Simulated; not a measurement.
## linear Cr chain, moments started antiparallel under tension and compression

Wanted: energy, moment and open channels of the linear Cr chain, moments started antiparallel from 12 % compression to 30 % stretch.

Method: DFT PBE, plane waves, PAW; relaxation of a chain's period, in the first sound run; inputs show where later runs differ.

**1. The structure**

The cell holds 2 atoms: 2 Cr. Cell: a = 7.500 Å, b = 7.500 Å, c = 5.282 Å, α = 90.0°, β = 90.0°, γ = 90.0°. Vacuum lies along a and b. The structure's axis is c.

**2. The relaxed wire**

Band widths follow the bond lengths, so the chain is relaxed first. The atoms and the third cell vector are free; the box across stays fixed as vacuum. Moments are seeded so that a magnetic state can form if it lies lower. A Fermi-Dirac smearing is set since the result may be a metal. The pressure printed is a third of the stress's trace over the whole box, vacuum included; only the stress along the axis is relaxed.

The input, input.yaml:

```yaml
crystal:
  lattice:
    - [7.5, 0.0, 0.0]
    - [0.0, 7.5, 0.0]
    - [0.0, 0.0, 5.282]
  atoms:
    - { symbol: Cr, position: [0.5, 0.5, 0.0], spin: 5.0 }
    - { symbol: Cr, position: [0.5, 0.5, 0.5], spin: -5.0 }
magnetization:
  spin_polarized: true
kpoints:
  mp_grid: { grid: [1, 1, 16] }
scf:
  occupations: { method: fermi_dirac, width: 0.05 }
hamiltonian:
  xc: pbe
relax:
  cell: { fix: [a, b, alpha, beta, gamma] }
  max_steps: 60
```

Started as:

```
$ dft run input.yaml --threads 4 --pin off --max-ram 8192MiB --backend cpu --events-out ev --progress --plain --runs-dir out
```

Numbers of over 12 decimals in the logs are rounded to 6 here.

What it wrote:

```text
Engine: dft, aarch64-unknown-linux-gnu
Pseudopotentials: kind: paw
Pseudopotential: Cr, paw, valence charge 14, recommended cutoff 420 eV (normal), Cr.paw
Functional definition: PBE
  parameter kappa = 0.804
  parameter beta = 0.066725
  exchange = pbe_x(kappa = kappa, mu = beta*pi^2/3)
  correlation = pbe_c(beta = beta)
Crystal: 2 atoms, lattice volume = 297.113 Å³
Basis set: ecut = 420 eV, 5833 PW (Γ), exchange–correlation on 108×108×72 points (8 copies of the dense FFT grid, shifted against one another)
Bands: 23, of which v1, the nominal top of the filled ones, is band 14 counted from 1 (13 counted from 0)
Symmetry: 16 space group operations
Space group: P4/mmm (ITA 123), of the structure as read, at distance tolerance 6.7e-5 Å
Magnetic group: BNS 123.348 (UNI 1008), of the structure as read, at distance tolerance 6.7e-5 Å
k-points: 9 of 16
Non-local potential: Cr, projectors of the file, l = 0: 3, l = 1: 2, l = 2: 3, l = 3: 1
PAW form: soft (Blöchl's): semilocal exchange-correlation on the pseudo side does not see the compensation charge
PAW one-centre angular grid: Cr, 590 points (default); XC on 64 Gauss nodes
Initial density: superposition of atomic densities (neutral atoms: chi_scale 0, normalization atom)
Starting moments: Σ|m| = 10 μB on 2 of 2 sites
Starting magnetic order: antiferromagnet; a translation exchanges its spin sublattices: spin-degenerate at every k-point
Initial wavefunctions: pseudopotential atomic-orbital guess
Functional: x = pbe(κ = 0.804, μ = 0.219515), c = pbe(β = 0.066725)
iter 1 solved again at ethr=6.80e-4 eV; its pass at ethr=3.10e-3 eV (dr2=1.90e-1 eV) is discarded
SCF iter   1: F=—  HF=-6749.136521 eV  |F-HF|=—  |Δ(HF+E_count)|=         —  Δρ=4.11e-3 (↑4.11e-3 ↓4.11e-3)  dr2=1.93e-1  dr2_m=2.42e-2  M=0.000 μB ∫|m|=9.607 μB  β_m=0.30  ethr=6.80e-4  ⟨swp⟩=1.2  Hψ=1257  notcnv=0
Mixer restart at iter 1: flushing history
preconditioner: auto → Resta (q_TF=auto, 1.840 Å⁻¹)  ε∞=4.7  [insulator: Δε(μ)=0.292 eV  Ē_g=3.855 eV  σ=0.050 eV  W_gap=0.76  n_scr=30 (ndim 8)  ℏωp=7.5 eV  f_vac=0.637  D(μ)=1.11/eV (n_scr^D=0)  ε∞_Penn≈4.7  vacuum switching on, ρ_ref=1.1e-3 e/Å³]
spin=Collinear: Resta preconditioning applied to the charge; magnetization (m = ρ↑ − ρ↓) channel mixes plain (no charge-response kernel on spin).
SCF iter   2: F=—  HF=-6749.227161 eV  |F-HF|=—  |Δ(HF+E_count)|=         —  Δρ=4.50e-3 (↑4.50e-3 ↓4.50e-3)  dr2=1.15e-1  dr2_m=3.95e-2  M=0.000 μB ∫|m|=9.484 μB  β_m=0.30  ethr=6.80e-4  ⟨swp⟩=2.0  Hψ=285  notcnv=0
Mixer restart at iter 2: flushing history
SCF iter   3: F=—  HF=-6749.216666 eV  |F-HF|=—  |Δ(HF+E_count)|=   1.05e-2  Δρ=2.92e-3 (↑2.92e-3 ↓2.92e-3)  dr2=6.84e-2  dr2_m=1.56e-2  M=0.000 μB ∫|m|=9.538 μB  β_m=0.60  ethr=4.11e-4  ⟨swp⟩=2.0  Hψ=286  notcnv=0
SCF iter   4: F=—  HF=-6749.219104 eV  |F-HF|=—  |Δ(HF+E_count)|=   2.44e-3  Δρ=1.48e-3 (↑1.48e-3 ↓1.48e-3)  dr2=1.21e-2  dr2_m=3.12e-3  M=0.000 μB ∫|m|=9.590 μB  β_m=0.54  ethr=2.44e-4  ⟨swp⟩=2.7  Hψ=351  notcnv=0
SCF iter   5: F=—  HF=-6749.217827 eV  |F-HF|=—  |Δ(HF+E_count)|=   1.28e-3  Δρ=2.59e-4 (↑2.59e-4 ↓2.59e-4)  dr2=1.78e-3  dr2_m=8.56e-5  M=0.000 μB ∫|m|=9.627 μB  β_m=0.77  ethr=4.32e-5  ⟨swp⟩=3.0  Hψ=407  notcnv=0
SCF iter   6: F=—  HF=-6749.218196 eV  |F-HF|=—  |Δ(HF+E_count)|=   3.69e-4  Δρ=1.15e-4 (↑1.15e-4 ↓1.15e-4)  dr2=2.23e-4  dr2_m=9.91e-6  M=0.000 μB ∫|m|=9.619 μB  β_m=0.88  ethr=6.34e-6  ⟨swp⟩=2.0  Hψ=342  notcnv=0
SCF iter   7: F=—  HF=-6749.218364 eV  |F-HF|=—  |Δ(HF+E_count)|=   1.68e-4  Δρ=2.39e-5 (↑2.39e-5 ↓2.39e-5)  dr2=1.12e-5  dr2_m=3.35e-7  M=0.000 μB ∫|m|=9.618 μB  β_m=0.94  ethr=7.95e-7  ⟨swp⟩=2.0  Hψ=342  notcnv=0
SCF iter   8: F=—  HF=-6749.218403 eV  |F-HF|=—  |Δ(HF+E_count)|=   3.89e-5  Δρ=1.16e-5 (↑1.16e-5 ↓1.16e-5)  dr2=8.56e-7  dr2_m=1.43e-7  M=0.000 μB ∫|m|=9.618 μB  β_m=0.97  ethr=3.99e-8  ⟨swp⟩=2.3  Hψ=337  notcnv=0
SCF iter   9: F=—  HF=-6749.218408 eV  |F-HF|=—  |Δ(HF+E_count)|=   5.61e-6  Δρ=1.87e-6 (↑1.87e-6 ↓1.87e-6)  dr2=2.34e-8  dr2_m=5.53e-9  M=0.000 μB ∫|m|=9.618 μB  β_m=0.99  ethr=3.06e-9  ⟨swp⟩=2.8  Hψ=353  notcnv=0
SCF iter  10: F=-6749.218409 eV  HF=-6749.218409 eV  |F-HF|=1.25e-7  |Δ(HF+E_count)|=   5.23e-7  Δρ=8.19e-7 (↑8.19e-7 ↓8.19e-7)  dr2=4.90e-9  dr2_m=8.40e-10  M=0.000 μB ∫|m|=9.618 μB  ethr=8.35e-11  ⟨swp⟩=2.0  Hψ=603  notcnv=0
SCF 1 converged in 10 iterations: F = -6749.218409 eV  dr2 = 4.90e-9
  greatest PAW one-centre occupation: 1.000 electrons in one spin orbital (limit 2), on the Cr atom at site 1 (counted from 0), in its partial waves of l = 0
relax step   1: F+E_penalty+E_count = -6749.21840856 eV  Δ(F+E_penalty+E_count) = +0.000e0 eV  max|allowed force component| = 0.000e0 eV/Å  Δτ_max = 0.0000 Å  P = -0.506 GPa  Ω = 297.113 Å³  fix = [a, b, alpha, beta, gamma]  reactions: a -0.208, b -0.208 GPa  (10 SCF iters, dr2 threshold 1.00e-7 eV, accepted)
Crystal: 2 atoms, lattice volume = 290.678 Å³
Basis set: ecut = 420 eV, 5729 PW (Γ), exchange–correlation on 108×108×72 points (8 copies of the dense FFT grid, shifted against one another)
Initial density: handed on by an earlier stage of this run
Starting moments: Σ|m| = 10 μB on 2 of 2 sites; this step starts from the density that it was given
Initial wavefunctions: those handed on with the density
iter 1 solved again at ethr=7.86e-6 eV; its pass at ethr=3.10e-3 eV (dr2=2.20e-3 eV) is discarded
SCF iter   1: F=—  HF=-6749.259857 eV  |F-HF|=—  |Δ(HF+E_count)|=         —  Δρ=1.89e-3 (↑1.89e-3 ↓1.89e-3)  dr2=2.47e-3  dr2_m=8.93e-3  M=0.000 μB ∫|m|=9.467 μB  β_m=0.65  ethr=7.86e-6  ⟨swp⟩=2.0  Hψ=1093  notcnv=0
preconditioner: auto → Resta (q_TF=auto, 1.847 Å⁻¹)  ε∞=5.1  [insulator: Δε(μ)=0.360 eV  Ē_g=3.712 eV  σ=0.050 eV  W_gap=0.87  n_scr=30 (ndim 8)  ℏωp=7.5 eV  f_vac=0.663  D(μ)=0.61/eV (n_scr^D=0)  ε∞_Penn≈5.1  vacuum switching on, ρ_ref=1.0e-3 e/Å³]
spin=Collinear: Resta preconditioning applied to the charge; magnetization (m = ρ↑ − ρ↓) channel mixes plain (no charge-response kernel on spin).
SCF iter   2: F=—  HF=-6749.258540 eV  |F-HF|=—  |Δ(HF+E_count)|=   1.32e-3  Δρ=4.76e-4 (↑4.76e-4 ↓4.76e-4)  dr2=8.20e-4  dr2_m=3.81e-4  M=0.000 μB ∫|m|=9.480 μB  β_m=0.50  ethr=7.86e-6  ⟨swp⟩=2.0  Hψ=394  notcnv=0
SCF iter   3: F=—  HF=-6749.259221 eV  |F-HF|=—  |Δ(HF+E_count)|=   6.81e-4  Δρ=3.14e-4 (↑3.14e-4 ↓3.14e-4)  dr2=1.15e-4  dr2_m=2.44e-4  M=0.000 μB ∫|m|=9.479 μB  β_m=0.58  ethr=2.93e-6  ⟨swp⟩=2.0  Hψ=383  notcnv=0
[...]
SCF iter   4: F=—  HF=-6749.319311 eV  |F-HF|=—  |Δ(HF+E_count)|=   6.71e-4  Δρ=1.16e-4 (↑1.16e-4 ↓1.16e-4)  dr2=2.31e-4  dr2_m=2.16e-5  M=0.000 μB ∫|m|=9.126 μB  β_m=0.77  ethr=2.55e-6  ⟨swp⟩=2.2  Hψ=307  notcnv=0
SCF iter   5: F=—  HF=-6749.319338 eV  |F-HF|=—  |Δ(HF+E_count)|=   2.66e-5  Δρ=5.04e-5 (↑5.04e-5 ↓5.04e-5)  dr2=1.95e-5  dr2_m=2.17e-6  M=0.000 μB ∫|m|=9.128 μB  β_m=0.89  ethr=8.24e-7  ⟨swp⟩=2.0  Hψ=333  notcnv=0
SCF iter   6: F=—  HF=-6749.319372 eV  |F-HF|=—  |Δ(HF+E_count)|=   3.44e-5  Δρ=1.25e-5 (↑1.25e-5 ↓1.25e-5)  dr2=2.12e-6  dr2_m=2.12e-7  M=0.000 μB ∫|m|=9.128 μB  β_m=0.94  ethr=6.96e-8  ⟨swp⟩=2.0  Hψ=333  notcnv=0
SCF iter   7: F=—  HF=-6749.319375 eV  |F-HF|=—  |Δ(HF+E_count)|=   2.90e-6  Δρ=2.24e-6 (↑2.24e-6 ↓2.24e-6)  dr2=9.93e-8  dr2_m=2.13e-9  M=0.000 μB ∫|m|=9.128 μB  β_m=0.97  ethr=7.58e-9  ⟨swp⟩=2.0  Hψ=334  notcnv=0
SCF iter   8: F=-6749.319376 eV  HF=-6749.319376 eV  |F-HF|=4.68e-8  |Δ(HF+E_count)|=   5.74e-7  Δρ=4.25e-7 (↑4.25e-7 ↓4.25e-7)  dr2=2.28e-9  dr2_m=1.53e-10  M=0.000 μB ∫|m|=9.128 μB  ethr=3.55e-10  ⟨swp⟩=2.2  Hψ=674  notcnv=0
SCF 3 converged in 8 iterations: F = -6749.319376 eV  dr2 = 2.28e-9
relax step   3: F+E_penalty+E_count = -6749.31937567 eV  Δ(F+E_penalty+E_count) = -6.006e-2 eV  max|allowed force component| = 0.000e0 eV/Å  Δτ_max = 0.0000 Å  P = -0.265 GPa  Ω = 276.194 Å³  energy of the carried Pulay correction = +4.811e-4 eV  fix = [a, b, alpha, beta, gamma]  reactions: a -0.220, b -0.220 GPa  (8 SCF iters, dr2 threshold 2.00e-7 eV, accepted)
[...]
relax step   4: F+E_penalty+E_count = -6749.32549465 eV  Δ(F+E_penalty+E_count) = -6.119e-3 eV  max|allowed force component| = 0.000e0 eV/Å  Δτ_max = 0.0000 Å  P = -0.094 GPa  Ω = 267.200 Å³  energy of the carried Pulay correction = +7.049e-4 eV  fix = [a, b, alpha, beta, gamma]  reactions: a -0.227, b -0.227 GPa  (8 SCF iters, dr2 threshold 2.00e-7 eV, accepted)
[...]
relax step   5: F+E_penalty+E_count = -6749.32679683 eV  Δ(F+E_penalty+E_count) = -1.302e-3 eV  max|allowed force component| = 0.000e0 eV/Å  Δτ_max = 0.0000 Å  P = -0.143 GPa  Ω = 269.508 Å³  energy of the carried Pulay correction = +6.465e-4 eV  fix = [a, b, alpha, beta, gamma]  reactions: a -0.225, b -0.225 GPa  (7 SCF iters, dr2 threshold 7.30e-8 eV, accepted)
Initial wavefunctions: pseudopotential atomic-orbital guess (no wavefunctions were taken with the density)
iter 1 solved again at ethr=5.12e-8 eV; its pass at ethr=3.10e-3 eV (dr2=1.43e-5 eV) is discarded
SCF iter   1: F=—  HF=-6749.325872 eV  |F-HF|=—  |Δ(HF+E_count)|=         —  Δρ=4.75e-5 (↑4.75e-5 ↓4.75e-5)  dr2=4.28e-6  dr2_m=1.96e-6  M=0.000 μB ∫|m|=8.929 μB  β_m=0.65  ethr=5.12e-8  ⟨swp⟩=3.7  Hψ=1492  notcnv=0
preconditioner: auto → Resta (q_TF=auto, 1.871 Å⁻¹)  ε∞=5.1  [insulator: Δε(μ)=0.596 eV  Ē_g=3.877 eV  σ=0.050 eV  W_gap=0.99  n_scr=30 (ndim 8)  ℏωp=7.8 eV  f_vac=0.666  D(μ)=0.06/eV (n_scr^D=0)  ε∞_Penn≈5.1  vacuum switching on, ρ_ref=1.1e-3 e/Å³]
spin=Collinear: Resta preconditioning applied to the charge; magnetization (m = ρ↑ − ρ↓) channel mixes plain (no charge-response kernel on spin).
SCF iter   2: F=—  HF=-6749.325766 eV  |F-HF|=—  |Δ(HF+E_count)|=   1.05e-4  Δρ=1.43e-5 (↑1.43e-5 ↓1.43e-5)  dr2=2.82e-7  dr2_m=7.71e-8  M=0.000 μB ∫|m|=8.930 μB  β_m=0.58  ethr=1.53e-8  ⟨swp⟩=2.2  Hψ=257  notcnv=0
SCF iter   3: F=—  HF=-6749.325770 eV  |F-HF|=—  |Δ(HF+E_count)|=   4.19e-6  Δρ=5.63e-6 (↑5.63e-6 ↓5.63e-6)  dr2=4.99e-8  dr2_m=5.05e-8  M=0.000 μB ∫|m|=8.930 μB  β_m=0.79  ethr=1.01e-9  ⟨swp⟩=2.0  Hψ=315  notcnv=0
SCF iter   4: F=—  HF=-6749.325771 eV  |F-HF|=—  |Δ(HF+E_count)|=   8.87e-7  Δρ=2.52e-6 (↑2.52e-6 ↓2.52e-6)  dr2=2.81e-8  dr2_m=1.10e-8  M=0.000 μB ∫|m|=8.930 μB  β_m=0.79  ethr=1.78e-10  ⟨swp⟩=2.0  Hψ=263  notcnv=0
SCF iter   5: F=—  HF=-6749.325771 eV  |F-HF|=—  |Δ(HF+E_count)|=   4.26e-8  Δρ=1.56e-6 (↑1.56e-6 ↓1.56e-6)  dr2=8.19e-9  dr2_m=3.27e-9  M=0.000 μB ∫|m|=8.930 μB  β_m=0.79  ethr=1.00e-10  ⟨swp⟩=2.0  Hψ=317  notcnv=0
SCF iter   6: F=—  HF=-6749.325771 eV  |F-HF|=—  |Δ(HF+E_count)|=  4.09e-11  Δρ=4.22e-7 (↑4.22e-7 ↓4.22e-7)  dr2=5.67e-10  dr2_m=2.84e-10  M=0.000 μB ∫|m|=8.930 μB  β_m=0.90  ethr=2.92e-11  ⟨swp⟩=2.0  Hψ=263  notcnv=0
SCF iter   7: F=—  HF=-6749.325771 eV  |F-HF|=—  |Δ(HF+E_count)|=   1.46e-8  Δρ=2.99e-8 (↑2.99e-8 ↓2.99e-8)  dr2=3.76e-11  dr2_m=4.68e-13  M=0.000 μB ∫|m|=8.930 μB  β_m=0.95  ethr=2.03e-12  ⟨swp⟩=2.0  Hψ=290  notcnv=0
SCF iter   8: F=-6749.325771 eV  HF=-6749.325771 eV  |F-HF|=1.10e-8  |Δ(HF+E_count)|=   3.80e-9  Δρ=1.83e-8 (↑1.83e-8 ↓1.83e-8)  dr2=2.74e-12  dr2_m=3.39e-13  M=0.000 μB ∫|m|=8.930 μB  ethr=1.00e-12  ⟨swp⟩=3.2  Hψ=749  notcnv=0
SCF 6 converged in 8 iterations: F = -6749.325771 eV  dr2 = 2.74e-12
relax step   6: F+E_penalty+E_count = -6749.32577140 eV  Δ(F+E_penalty+E_count) = +1.025e-3 eV  max|allowed force component| = 0.000e0 eV/Å  Δτ_max = 0.0000 Å  P = -0.141 GPa  Ω = 269.508 Å³  fix = [a, b, alpha, beta, gamma]  reactions: a -0.224, b -0.224 GPa  stress off target by 2.55e-2 GPa on what of the cell is left free  SCF on the basis re-selected at this cell (its energy is not comparable with the rows above)  (8 SCF iters)
basis re-selected at this cell: Δ(F+E_penalty+E_count) = +1.025e-3 eV, ΔP = +0.002 GPa vs the last step (what re-selecting the basis moved, of the pressure what is left beyond the Pulay correction that the steps carried, after the strain that the cell walked since its last selection, with what the two solves' SCF thresholds leave and, on support functions, any second-order correction that the steps lacked; it is no measure of the basis error at this ecutwfc). This SCF's stress stands 2.55e-2 GPa from its target on what of the cell is left free (relax.cell.stress_tol is 5.00e-2 GPa) and its largest allowed force component is 0.00e0 eV/Å (relax.f_tol is 1.00e-2 eV/Å): [rest of the remark cut]
SCF converged after 8 iterations
Magnetization: 0.0000 μB (14.0000 up, 14.0000 down)
Absolute magnetization: 8.9305 μB (∫|ρ↑−ρ↓|, with the PAW one-centre terms)
Spin contamination: 4.2987 ħ² per cell (⟨S²⟩ above its minimum at these occupations)
Per-site moments (μB) at R_I (Å): [(3.597718, 0.988196), (-3.597718, 0.988196)]
Free energy (F): -6749.325771 eV
Harris-Foulkes:  -6749.325771 eV  (|F-HF|=1.10e-8)
Internal energy: -6749.324780 eV  (E = F + TS)
E sigma→0 (E₀):  -6749.325276 eV
Entropy (-TS):   -0.000991 eV (-0.495 meV/atom)
Fermi energy:    -1.885108 eV
--- Per-component energies (eV) ---
  E_band       = -836.281311
  E_kinetic    = 687.490257
  E_local      = -7679.700477  (includes V_loc(G=0)·N_el)
  E_nonlocal   = 179.881692
  E_hartree    = 3414.612023
  E_xc         = -271.098922
  E_vxc        = -344.865701  (∫ρ·V_xc dr)
  E_paw        = -2408.496369  (= ΣΔE_a)
  E_vpaw       = -508.311870  (= ΣTr[D̂ρ^β])
  E_aug_tail   = 0.000758  (compensation charges beyond the density's cutoff)
  E_ewald      = -672.013744
  E_smearing   = -0.000991  (= −TS)
  E_closure    = -0.000000  (closes the sum)
  Σ components = -6749.325771   (vs F -6749.325771, Δ=0.00e0)
--- Forces (eV/Å), atoms counted from 1 ---
  atom   1  Cr     0.00000000     0.00000000     0.00000000
  atom   2  Cr     0.00000000    -0.00000000     0.00000000
  max |Σ_I F_I| component: 2.90e-28 eV/Å
--- Stress (GPa, compression-positive) ---
       -0.224395       0.000000       0.000000
        0.000000      -0.224395       0.000000
        0.000000       0.000000       0.025453
  P = ⅓ Tr σ = -0.1411 GPa (-1.411 kbar)
--- Relaxed structure (5 steps of the walk, 5 accepted, 1 SCFs on fresh bases) ---
  F+E_penalty+E_count = -6749.32577140 eV   max|allowed force component| = 0.000e0 eV/Å   (the final SCF, on the basis selected at the relaxed cell)
  cell:  # Å, volume = 269.5081 Å³
    - [7.5, 0.0, 0.0]
    - [0.0, 7.5, 0.0]
    - [0.0, 0.0, 4.791255]
  atoms:
    - { symbol: Cr, position: [0.5, 0.5, 0.0] }
    - { symbol: Cr, position: [0.5, 0.5, 0.5] }
```

It took 7.7 s on 4 threads of Arm Neoverse V2, shared host; peak memory 0.59 GiB.

Step by step:

| step | energy less that of the first step (eV) | largest force component (eV/Å) | pressure (GPa) | volume (Å³) |
| --- | --- | --- | --- | --- |
| 1 | 0.0000 | 0.0000 | -0.51 | 297.11 |
| 2 | -0.0409 | 0.0000 | -0.45 | 290.68 |
| 3 | -0.1010 | 0.0000 | -0.26 | 276.19 |
| 4 | -0.1071 | 0.0000 | -0.09 | 267.20 |
| 5 | -0.1084 | 0.0000 | -0.14 | 269.51 |
| 6* | -0.1074 | 0.0000 | -0.14 | 269.51 |

Relaxation steps marked * repeat the geometry before them on a plane-wave basis chosen anew for their cell, so energy and pressure can jump there.

Forces are held to the 16 operations that the run works with; a distortion that breaks them can't arise in this run.

| cell as run | before | after | change |
| --- | --- | --- | --- |
| c (Å) | 5.282 | 4.791 | -9.3 % |

The relaxed structure:

```xyz
2
Lattice="7.5000 0.0000 0.0000 0.0000 7.5000 0.0000 0.0000 0.0000 4.7913" Properties=species:S:1:pos:R:3
Cr    3.7500    3.7500    0.0000
Cr    3.7500    3.7500    2.3956
```

Numbers from this step:

```yaml
energy_at_zero_smearing: -6749.3253 eV
absolute_moment: 8.930 μB
cell_length_along_the_wire: 4.791 Å
```

Site moment by atom:

| atom | site moment (μB) |
| --- | --- |
| Cr1 | 3.60 |
| Cr2 | -3.60 |

The cell's length comes to 4.791 Å with an absolute moment of 8.93 μB a cell.

(Part 1 of 3 ends here.)

[Logs are printed without paths, hosts, clocks, repeated set-up lines and the standing remarks that a program may print on its own settings, such as how far it seeks lower states.]

[Hosts, paths, dates, database ids (printed as entryN), source tags and the programs' standing remarks are cut or masked in the printed files.]
